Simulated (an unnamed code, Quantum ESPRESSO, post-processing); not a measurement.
# Charging K(110), 5 layers, part 3 of 5

How does the Fermi level of K(110), 5 layers move as charge is added against a counter-electrode?

Quantum ESPRESSO 7.5; plane-wave DFT, PBE, GBRV ultrasoft pseudopotentials; geometry by the unnamed code with PAW datasets.

So far. Step 2 (Relaxation with the unnamed code):  Held were the atoms numbered 1, 2 and 3; the forces quoted are those on the free ones.

## (5) Ground state

Input file q2.in:

```
&control
  prefix = 'q2'
  outdir = './out'
  pseudo_dir = './pseudo'
  calculation = 'scf'
  tprnfor = .true.
/
&system
  ibrav = 0
  nat = 5
  ntyp = 1
  ecutwfc = 40
  ecutrho = 200
  occupations = 'smearing'
  smearing = 'mv'
  degauss = 0.02
  assume_isolated = 'esm'
  esm_bc = 'bc3'
  tot_charge = 0.0
/
&electrons
  conv_thr = 1e-08
  mixing_beta = 0.4
  electron_maxstep = 120
  mixing_mode = 'local-TF'
  startingpot = 'file'
/
ATOMIC_SPECIES
  K   39.0983  k_pbe_v1.4.uspp.F.UPF
CELL_PARAMETERS angstrom
  3.69816846560000 -2.61500000000000 0.00000000000000
  3.69816846560000 2.61500000000000 0.00000000000000
  0.00000000000000 0.00000000000000 29.79267386240000
ATOMIC_POSITIONS crystal
  K   0.000000000000 0.000000000000 -0.164347012120
  K   0.500000000000 0.500000000000 -0.040216882520
  K   0.000000000000 0.000000000000 0.083913246980
  K   0.500000000000 0.500000000000 0.208043376480
  K   0.000000000000 0.000000000000 0.332173506080
K_POINTS automatic
  6 6 1 0 0 0
```

Command:

```bash
$ cp -r out/q1.save out/q2.save
$ OMP_NUM_THREADS=1 mpirun -n 4 pw.x -nk 2 -in q2.in > q2.out
```

The program printed:

```text
[banner, memory and clock lines left out]
Program PWSCF v.7.5 starts
[...]
Message from routine setup:
[...]
number of electrons       =        45.00
     number of Kohn-Sham states=           28
     kinetic-energy cutoff     =      40.0000  Ry
     charge density cutoff     =     200.0000  Ry
[...]
number of k points=    13  Marzari-Vanderbilt smearing, width (Ry)=  0.0200
[...]
Dense  grid:   185817 G-vectors     FFT dimensions: (  40,  40, 256)
[...]
The initial density is read from file :
[...]
negative rho (up, down):  8.003E-07 0.000E+00
     Starting wfcs are   40 randomized atomic wfcs
[...]
negative rho (up, down):  7.696E-04 0.000E+00
[...]
estimated scf accuracy    <       2.22166488 Ry
[...]
negative rho (up, down):  1.945E-04 0.000E+00
[...]
estimated scf accuracy    <       0.64998083 Ry
[...]
estimated scf accuracy    <       0.16748222 Ry
[...]
estimated scf accuracy    <       0.03577493 Ry
[...]
estimated scf accuracy    <       0.01243236 Ry
[...]
estimated scf accuracy    <       0.00987198 Ry
[...]
estimated scf accuracy    <       0.00341108 Ry
[...]
estimated scf accuracy    <       0.00235065 Ry
[...]
estimated scf accuracy    <       0.00205372 Ry
[...]
estimated scf accuracy    <       0.00191967 Ry
[...]
estimated scf accuracy    <       0.00198764 Ry
[...]
estimated scf accuracy    <       0.00213727 Ry
[...]
estimated scf accuracy    <       0.00248688 Ry
[...]
estimated scf accuracy    <       0.00116008 Ry
[...]
negative rho (up, down):  1.478E-08 0.000E+00
[...]
estimated scf accuracy    <       0.00018284 Ry
[...]
negative rho (up, down):  3.269E-08 0.000E+00
[...]
estimated scf accuracy    <       0.00006889 Ry
[...]
negative rho (up, down):  8.862E-07 0.000E+00
[...]
estimated scf accuracy    <       0.00006013 Ry
[...]
negative rho (up, down):  1.201E-07 0.000E+00
[...]
estimated scf accuracy    <       0.00001788 Ry
[...]
negative rho (up, down):  4.450E-07 0.000E+00
[...]
estimated scf accuracy    <       0.00000852 Ry
[...]
negative rho (up, down):  2.914E-07 0.000E+00
[...]
estimated scf accuracy    <       0.00000614 Ry
[...]
negative rho (up, down):  5.126E-06 0.000E+00
[...]
estimated scf accuracy    <       0.00000539 Ry
[...]
negative rho (up, down):  4.127E-06 0.000E+00
[...]
estimated scf accuracy    <       0.00000517 Ry
[...]
negative rho (up, down):  5.061E-06 0.000E+00
[...]
estimated scf accuracy    <       0.00000669 Ry
[...]
negative rho (up, down):  1.742E-06 0.000E+00
[...]
estimated scf accuracy    <       0.00000155 Ry
[...]
negative rho (up, down):  1.937E-06 0.000E+00
[...]
estimated scf accuracy    <       0.00000018 Ry
[...]
negative rho (up, down):  2.260E-06 0.000E+00
[...]
estimated scf accuracy    <       0.00000010 Ry
[...]
negative rho (up, down):  2.026E-06 0.000E+00
[...]
estimated scf accuracy    <       0.00000007 Ry
[...]
negative rho (up, down):  2.073E-06 0.000E+00
[...]
estimated scf accuracy    <       0.00000002 Ry
[...]
negative rho (up, down):  2.371E-06 0.000E+00
[...]
the Fermi energy is    -2.3335 ev
!    total energy              =    -284.93008216 Ry
     estimated scf accuracy    <          8.6E-09 Ry
     smearing contrib. (-TS)   =      -0.00329638 Ry
     internal energy E=F+TS    =    -284.92678578 Ry
[...]
one-electron contribution =  -13227.98962966 Ry
     hartree contribution      =    6608.85243815 Ry
     xc contribution           =     -44.81242067 Ry
     ewald contribution        =    6379.02282640 Ry
     convergence has been achieved in  29 iterations
     negative rho (up, down):  2.371E-06 0.000E+00
[...]
Total force =     0.000759     Total SCF correction =     0.000328
[...]
```

Read from the output:

* Fermi energy: -2.333 eV
* slope of the potential below: -0.008593 eV/Å
* vacuum line at the lower end of the cell, over the Fermi level: 2.407 eV
* slope of the potential above: 0.01618 eV/Å
* vacuum line at the upper end of the cell, over the Fermi level: 2.338 eV

The run needed 29 iterations to bring the estimated error under 1e-08 Ry.

The electrode's potential over the Fermi level goes from 1.754 to 2.338 eV, the far face's from 2.447 to 2.407 eV.

## (6) Self-consistent run: charge 0.029 e

q3.in is the input of step 5 with these lines changed:

```diff
@@ -1,3 +1,3 @@
 &control
-  prefix = 'q2'
+  prefix = 'q3'
   outdir = './out'
@@ -18,3 +18,3 @@
   esm_bc = 'bc3'
-  tot_charge = 0.0
+  tot_charge = 0.029
 /
```

Command:

```bash
$ cp -r out/q2.save out/q3.save
$ OMP_NUM_THREADS=1 mpirun -n 4 pw.x -nk 2 -in q3.in > q3.out
```

The program printed:

```text
[banner, memory and clock lines left out]
Program PWSCF v.7.5 starts
[...]
Message from routine setup:
[...]
number of electrons       =        44.97
     number of Kohn-Sham states=           27
     kinetic-energy cutoff     =      40.0000  Ry
     charge density cutoff     =     200.0000  Ry
[...]
number of k points=    13  Marzari-Vanderbilt smearing, width (Ry)=  0.0200
[...]
Dense  grid:   185817 G-vectors     FFT dimensions: (  40,  40, 256)
[...]
The initial density is read from file :
[...]
negative rho (up, down):  2.370E-06 0.000E+00
     Starting wfcs are   40 randomized atomic wfcs
[...]
negative rho (up, down):  8.212E-04 0.000E+00
[...]
estimated scf accuracy    <       2.15283222 Ry
[...]
negative rho (up, down):  4.622E-04 0.000E+00
[...]
estimated scf accuracy    <       0.68332160 Ry
[...]
estimated scf accuracy    <       0.13857736 Ry
[...]
estimated scf accuracy    <       0.03120938 Ry
[...]
estimated scf accuracy    <       0.00991031 Ry
[...]
estimated scf accuracy    <       0.00728383 Ry
[...]
estimated scf accuracy    <       0.00210533 Ry
[...]
estimated scf accuracy    <       0.00143227 Ry
[...]
estimated scf accuracy    <       0.00086421 Ry
[...]
estimated scf accuracy    <       0.00100876 Ry
[...]
negative rho (up, down):  1.209E-07 0.000E+00
[...]
estimated scf accuracy    <       0.00078801 Ry
[...]
estimated scf accuracy    <       0.00222514 Ry
[...]
estimated scf accuracy    <       0.00160919 Ry
[...]
negative rho (up, down):  1.010E-08 0.000E+00
[...]
estimated scf accuracy    <       0.00080636 Ry
[...]
negative rho (up, down):  1.352E-06 0.000E+00
[...]
estimated scf accuracy    <       0.00079226 Ry
[...]
negative rho (up, down):  3.801E-07 0.000E+00
[...]
estimated scf accuracy    <       0.00033842 Ry
[...]
negative rho (up, down):  2.071E-06 0.000E+00
[...]
estimated scf accuracy    <       0.00007887 Ry
[...]
negative rho (up, down):  1.629E-07 0.000E+00
[...]
estimated scf accuracy    <       0.00001118 Ry
[...]
negative rho (up, down):  1.181E-07 0.000E+00
[...]
estimated scf accuracy    <       0.00001730 Ry
[...]
negative rho (up, down):  1.913E-07 0.000E+00
[...]
estimated scf accuracy    <       0.00001935 Ry
[...]
negative rho (up, down):  6.277E-08 0.000E+00
[...]
estimated scf accuracy    <       0.00001355 Ry
[...]
negative rho (up, down):  9.812E-08 0.000E+00
[...]
estimated scf accuracy    <       0.00002394 Ry
[...]
negative rho (up, down):  4.703E-06 0.000E+00
[...]
estimated scf accuracy    <       0.00001563 Ry
[...]
negative rho (up, down):  1.183E-05 0.000E+00
[...]
estimated scf accuracy    <       0.00000647 Ry
[...]
negative rho (up, down):  1.365E-05 0.000E+00
[...]
estimated scf accuracy    <       0.00000653 Ry
[...]
negative rho (up, down):  1.512E-05 0.000E+00
[...]
estimated scf accuracy    <       0.00000260 Ry
[...]
negative rho (up, down):  1.252E-05 0.000E+00
[...]
estimated scf accuracy    <       0.00000124 Ry
[...]
negative rho (up, down):  6.485E-06 0.000E+00
[...]
estimated scf accuracy    <       0.00000088 Ry
[...]
negative rho (up, down):  7.801E-06 0.000E+00
[...]
estimated scf accuracy    <       0.00000022 Ry
[...]
negative rho (up, down):  5.857E-06 0.000E+00
[...]
estimated scf accuracy    <       0.00000012 Ry
[...]
negative rho (up, down):  4.839E-06 0.000E+00
[...]
estimated scf accuracy    <       0.00000003 Ry
[...]
negative rho (up, down):  5.141E-06 0.000E+00
[...]
the Fermi energy is    -3.0027 ev
!    total energy              =    -284.92010320 Ry
     estimated scf accuracy    <          9.4E-09 Ry
     smearing contrib. (-TS)   =      -0.00319380 Ry
     internal energy E=F+TS    =    -284.91690940 Ry
[...]
one-electron contribution =  -13225.75682857 Ry
     hartree contribution      =    6606.62356074 Ry
     xc contribution           =     -44.80646797 Ry
     ewald contribution        =    6379.02282640 Ry
     convergence has been achieved in  32 iterations
     negative rho (up, down):  5.141E-06 0.000E+00
[...]
Total force =     0.000617     Total SCF correction =     0.000208
[...]
```

This step gave:

| Item | Value |
| --- | --- |
| Fermi energy | -3.003 eV |
| slope of the potential below | -0.005246 eV/Å |
| vacuum line at the lower end of the cell, over the Fermi level | 2.380 eV |
| slope of the potential above | 0.2811 eV/Å |
| vacuum line at the upper end of the cell, over the Fermi level | 3.006 eV |

The electrode's potential over the Fermi level goes from 2.338 to 3.006 eV, the far face's from 2.407 to 2.380 eV.

## (7) Self-consistent run: charge 0.058 e

q4.in is the input of step 6 with these lines changed:

```diff
@@ -1,3 +1,3 @@
 &control
-  prefix = 'q3'
+  prefix = 'q4'
   outdir = './out'
@@ -18,3 +18,3 @@
   esm_bc = 'bc3'
-  tot_charge = 0.029
+  tot_charge = 0.058
 /
```

Command:

```bash
$ cp -r out/q3.save out/q4.save
$ OMP_NUM_THREADS=1 mpirun -n 4 pw.x -nk 2 -in q4.in > q4.out
```

The program printed:

```text
[banner, memory and clock lines left out]
Program PWSCF v.7.5 starts
[...]
Message from routine setup:
[...]
number of electrons       =        44.94
     number of Kohn-Sham states=           27
     kinetic-energy cutoff     =      40.0000  Ry
     charge density cutoff     =     200.0000  Ry
[...]
number of k points=    13  Marzari-Vanderbilt smearing, width (Ry)=  0.0200
[...]
Dense  grid:   185817 G-vectors     FFT dimensions: (  40,  40, 256)
[...]
The initial density is read from file :
[...]
negative rho (up, down):  5.138E-06 0.000E+00
     Starting wfcs are   40 randomized atomic wfcs
[...]
negative rho (up, down):  8.900E-04 0.000E+00
[...]
estimated scf accuracy    <       2.09449218 Ry
[...]
negative rho (up, down):  7.433E-04 0.000E+00
[...]
estimated scf accuracy    <       0.69907137 Ry
[...]
estimated scf accuracy    <       0.12196337 Ry
[...]
estimated scf accuracy    <       0.02814323 Ry
[...]
estimated scf accuracy    <       0.00808189 Ry
[...]
estimated scf accuracy    <       0.00579048 Ry
[...]
estimated scf accuracy    <       0.00225413 Ry
[...]
estimated scf accuracy    <       0.00143900 Ry
[...]
estimated scf accuracy    <       0.00077818 Ry
[...]
estimated scf accuracy    <       0.00089949 Ry
[...]
estimated scf accuracy    <       0.00088805 Ry
[...]
estimated scf accuracy    <       0.00023419 Ry
[...]
estimated scf accuracy    <       0.00028142 Ry
[...]
negative rho (up, down):  2.119E-07 0.000E+00
[...]
estimated scf accuracy    <       0.00024070 Ry
[...]
negative rho (up, down):  7.679E-06 0.000E+00
[...]
estimated scf accuracy    <       0.00015694 Ry
[...]
negative rho (up, down):  2.726E-07 0.000E+00
[...]
estimated scf accuracy    <       0.00006915 Ry
[...]
negative rho (up, down):  5.340E-08 0.000E+00
[...]
estimated scf accuracy    <       0.00002689 Ry
[...]
negative rho (up, down):  9.814E-08 0.000E+00
[...]
estimated scf accuracy    <       0.00001504 Ry
[...]
negative rho (up, down):  6.877E-07 0.000E+00
[...]
estimated scf accuracy    <       0.00000822 Ry
[...]
negative rho (up, down):  7.995E-07 0.000E+00
[...]
estimated scf accuracy    <       0.00000503 Ry
[...]
negative rho (up, down):  1.226E-06 0.000E+00
[...]
estimated scf accuracy    <       0.00000378 Ry
[...]
negative rho (up, down):  5.250E-07 0.000E+00
[...]
estimated scf accuracy    <       0.00000322 Ry
[...]
negative rho (up, down):  6.402E-07 0.000E+00
[...]
estimated scf accuracy    <       0.00000252 Ry
[...]
negative rho (up, down):  1.264E-06 0.000E+00
[...]
estimated scf accuracy    <       0.00000300 Ry
[...]
negative rho (up, down):  1.998E-06 0.000E+00
[...]
estimated scf accuracy    <       0.00000061 Ry
[...]
negative rho (up, down):  2.715E-06 0.000E+00
[...]
estimated scf accuracy    <       0.00000042 Ry
[...]
negative rho (up, down):  6.224E-06 0.000E+00
[...]
estimated scf accuracy    <       0.00000015 Ry
[...]
negative rho (up, down):  7.102E-06 0.000E+00
[...]
estimated scf accuracy    <       0.00000003 Ry
[...]
negative rho (up, down):  7.007E-06 0.000E+00
[...]
estimated scf accuracy    <       0.00000002 Ry
[...]
negative rho (up, down):  9.047E-06 0.000E+00
[...]
the Fermi energy is    -3.7475 ev
!    total energy              =    -284.91038972 Ry
     estimated scf accuracy    <          9.2E-09 Ry
     smearing contrib. (-TS)   =      -0.00306591 Ry
     internal energy E=F+TS    =    -284.90732381 Ry
[...]
one-electron contribution =  -13223.26953980 Ry
     hartree contribution      =    6604.13954074 Ry
     xc contribution           =     -44.80015114 Ry
     ewald contribution        =    6379.02282640 Ry
     convergence has been achieved in  30 iterations
     negative rho (up, down):  9.047E-06 0.000E+00
[...]
Total force =     0.000651     Total SCF correction =     0.000117
[...]
```

This step gave:

```
Fermi energy                                                   : -3.748 eV
slope of the potential below                                   : -0.003397 eV/Å
vacuum line at the lower end of the cell, over the Fermi level : 2.359 eV
slope of the potential above                                   : 0.5487 eV/Å
vacuum line at the upper end of the cell, over the Fermi level : 3.750 eV
```

The electrode's potential over the Fermi level goes from 3.006 to 3.750 eV, the far face's from 2.380 to 2.359 eV.

## (8) Ground state: charge 0.116 e

q5.in is the input of step 7 with these lines changed:

```diff
@@ -1,3 +1,3 @@
 &control
-  prefix = 'q4'
+  prefix = 'q5'
   outdir = './out'
@@ -18,3 +18,3 @@
   esm_bc = 'bc3'
-  tot_charge = 0.058
+  tot_charge = 0.116
 /
```

Command:

```bash
$ cp -r out/q4.save out/q5.save
$ OMP_NUM_THREADS=1 mpirun -n 4 pw.x -nk 2 -in q5.in > q5.out
```

The program printed:

```text
[banner, memory and clock lines left out]
Program PWSCF v.7.5 starts
[...]
Message from routine setup:
[...]
number of electrons       =        44.88
     number of Kohn-Sham states=           27
     kinetic-energy cutoff     =      40.0000  Ry
     charge density cutoff     =     200.0000  Ry
[...]
number of k points=    13  Marzari-Vanderbilt smearing, width (Ry)=  0.0200
[...]
Dense  grid:   185817 G-vectors     FFT dimensions: (  40,  40, 256)
[...]
The initial density is read from file :
[...]
negative rho (up, down):  9.036E-06 0.000E+00
     Starting wfcs are   40 randomized atomic wfcs
[...]
negative rho (up, down):  4.285E-03 0.000E+00
[...]
estimated scf accuracy    <       5.11487153 Ry
[...]
negative rho (up, down):  9.141E-03 0.000E+00
[...]
estimated scf accuracy    <       2.59875345 Ry
[...]
negative rho (up, down):  7.592E-04 0.000E+00
[...]
estimated scf accuracy    <       0.32492757 Ry
[...]
negative rho (up, down):  1.970E-07 0.000E+00
[...]
estimated scf accuracy    <       0.17310985 Ry
[...]
estimated scf accuracy    <       0.05592090 Ry
[...]
estimated scf accuracy    <       0.02817666 Ry
[...]
negative rho (up, down):  7.626E-07 0.000E+00
[...]
estimated scf accuracy    <       0.28104605 Ry
[...]
estimated scf accuracy    <       0.02779169 Ry
[...]
estimated scf accuracy    <       0.05458467 Ry
[...]
estimated scf accuracy    <       0.01457667 Ry
[...]
estimated scf accuracy    <       0.00088690 Ry
[...]
estimated scf accuracy    <       0.00962415 Ry
[...]
estimated scf accuracy    <       0.00104222 Ry
[...]
estimated scf accuracy    <       0.00165683 Ry
[...]
estimated scf accuracy    <       0.00101118 Ry
[...]
estimated scf accuracy    <       0.00380124 Ry
[...]
estimated scf accuracy    <       0.00254948 Ry
[...]
estimated scf accuracy    <       0.00063656 Ry
[...]
negative rho (up, down):  5.262E-07 0.000E+00
[...]
estimated scf accuracy    <       0.00020424 Ry
[...]
negative rho (up, down):  9.992E-05 0.000E+00
[...]
estimated scf accuracy    <       0.00001961 Ry
[...]
negative rho (up, down):  2.347E-08 0.000E+00
[...]
estimated scf accuracy    <       0.00008553 Ry
[...]
negative rho (up, down):  8.467E-08 0.000E+00
[...]
estimated scf accuracy    <       0.00001305 Ry
[...]
negative rho (up, down):  4.535E-06 0.000E+00
[...]
estimated scf accuracy    <       0.00000675 Ry
[...]
negative rho (up, down):  5.928E-06 0.000E+00
[...]
estimated scf accuracy    <       0.00000196 Ry
[...]
negative rho (up, down):  2.181E-05 0.000E+00
[...]
estimated scf accuracy    <       0.00000158 Ry
[...]
negative rho (up, down):  9.795E-06 0.000E+00
[...]
estimated scf accuracy    <       0.00000313 Ry
[...]
negative rho (up, down):  2.966E-05 0.000E+00
[...]
estimated scf accuracy    <       0.00000293 Ry
[...]
negative rho (up, down):  3.001E-05 0.000E+00
[...]
estimated scf accuracy    <       0.00000007 Ry
[...]
negative rho (up, down):  2.594E-05 0.000E+00
[...]
estimated scf accuracy    <       0.00000017 Ry
[...]
negative rho (up, down):  2.050E-05 0.000E+00
[...]
estimated scf accuracy    <       0.00000008 Ry
[...]
negative rho (up, down):  1.926E-05 0.000E+00
[...]
the Fermi energy is    -5.4281 ev
!    total energy              =    -284.88861257 Ry
     estimated scf accuracy    <          8.1E-09 Ry
     smearing contrib. (-TS)   =      -0.00274731 Ry
     internal energy E=F+TS    =    -284.88586526 Ry
[...]
one-electron contribution =  -13217.69033018 Ry
     hartree contribution      =    6598.56789288 Ry
     xc contribution           =     -44.78625435 Ry
     ewald contribution        =    6379.02282640 Ry
     convergence has been achieved in  31 iterations
     negative rho (up, down):  1.926E-05 0.000E+00
[...]
Total force =     0.002401     Total SCF correction =     0.000179
[...]
```

Read from the output:

```
Fermi energy                                                   : -5.428 eV
vacuum line at the lower end of the cell, over the Fermi level : 2.342 eV
slope of the potential above                                   : 1.088 eV/Å
vacuum line at the upper end of the cell, over the Fermi level : 5.430 eV
```

The electrode's potential over the Fermi level goes from 3.750 to 5.430 eV, the far face's from 2.359 to 2.342 eV.

Gauss's law asks for a slope of 180.95 q/A = 1.085 eV/Å in the gap; the run gives 1.088.

Each curve counts from the Fermi level of its own run.

The runs together. The potential energy by z:

| z (Å) | potential at -0.029 e (eV) | potential at 0 e (eV) | potential at 0.029 e (eV) | potential at 0.058 e (eV) | potential at 0.116 e (eV) |
| --- | --- | --- | --- | --- | --- |
| -14 | 2.44 | 2.40 | 2.38 | 2.36 | 2.34 |
| -13 | 2.43 | 2.40 | 2.38 | 2.36 | 2.34 |
| -12 | 2.42 | 2.39 | 2.37 | 2.35 | 2.34 |
| -11 | 2.40 | 2.38 | 2.37 | 2.35 | 2.34 |
| -10 | 2.39 | 2.37 | 2.36 | 2.35 | 2.34 |
| -9 | 2.36 | 2.35 | 2.34 | 2.33 | 2.32 |
| -8 | 2.27 | 2.26 | 2.26 | 2.25 | 2.24 |
| -7 | 1.90 | 1.90 | 1.90 | 1.89 | 1.89 |
| -6 | 0.484 | 0.487 | 0.486 | 0.480 | 0.479 |
| -5 | -7.67 | -7.66 | -7.66 | -7.67 | -7.67 |
| -4 | 0.123 | 0.126 | 0.127 | 0.123 | 0.124 |
| -3 | 1.78 | 1.78 | 1.78 | 1.78 | 1.78 |
| -2 | -0.408 | -0.407 | -0.408 | -0.413 | -0.415 |
| -1 | -6.80 | -6.80 | -6.80 | -6.80 | -6.80 |
| 0 | 1.10 | 1.10 | 1.10 | 1.10 | 1.10 |
| 1 | 1.60 | 1.60 | 1.60 | 1.60 | 1.59 |
| 2 | -3.16 | -3.16 | -3.16 | -3.16 | -3.16 |
| 3 | -3.21 | -3.21 | -3.21 | -3.21 | -3.21 |
| 4 | 1.59 | 1.60 | 1.60 | 1.60 | 1.60 |
| 5 | 1.09 | 1.09 | 1.09 | 1.09 | 1.08 |
| 6 | -6.79 | -6.80 | -6.80 | -6.81 | -6.82 |
| 7 | -0.389 | -0.393 | -0.394 | -0.396 | -0.391 |
| 8 | 1.77 | 1.78 | 1.79 | 1.81 | 1.83 |
| 9 | 0.109 | 0.121 | 0.131 | 0.136 | 0.135 |
| 10 | -7.65 | -7.67 | -7.69 | -7.71 | -7.78 |
| 11 | 0.537 | 0.485 | 0.436 | 0.395 | 0.353 |
| 12 | 1.92 | 1.90 | 1.90 | 1.95 | 2.17 |
| 13 | 2.13 | 2.25 | 2.44 | 2.69 | 3.36 |
| 14 | 1.98 | 2.32 | 2.75 | 3.26 | 4.45 |

## (9) Potential against charge, and the capacitance

Read from the output:

```
mean capacitance (straight-line fit) : 3.232 μF/cm²
effective gap ε₀/C                   : 2.740 Å
```

The electrode's potential less the Fermi level by charge of the slab:

| charge of the slab (1e13 e/cm²) | electrode's potential less the Fermi level (eV) |
| --- | --- |
| -1.50 | 1.75 |
| 0.00 | 2.34 |
| 1.50 | 3.01 |
| 3.00 | 3.75 |
| 6.00 | 5.43 |

Table of differential capacitance by charge of the slab:

| charge of the slab (1e13 e/cm²) | differential capacitance (μF/cm²) |
| --- | --- |
| -0.75 | 4.12 |
| 0.75 | 3.60 |
| 2.25 | 3.23 |
| 4.50 | 2.86 |

(Continued in part 4 of 5.)

[Logs are printed without paths, hosts, clocks, repeated set-up lines and the standing remarks that a program may print on its own settings, such as how far it seeks lower states.]

[Hosts, paths, dates, database ids (printed as entryN), source tags and the programs' standing remarks are cut or masked in the printed files.]

[Maps of the electrostatic potential energy from the unnamed code leave out the sawtooth potential of an applied field or a dipole correction, so their vacuum need not be flat; planar profiles and work functions include it.]
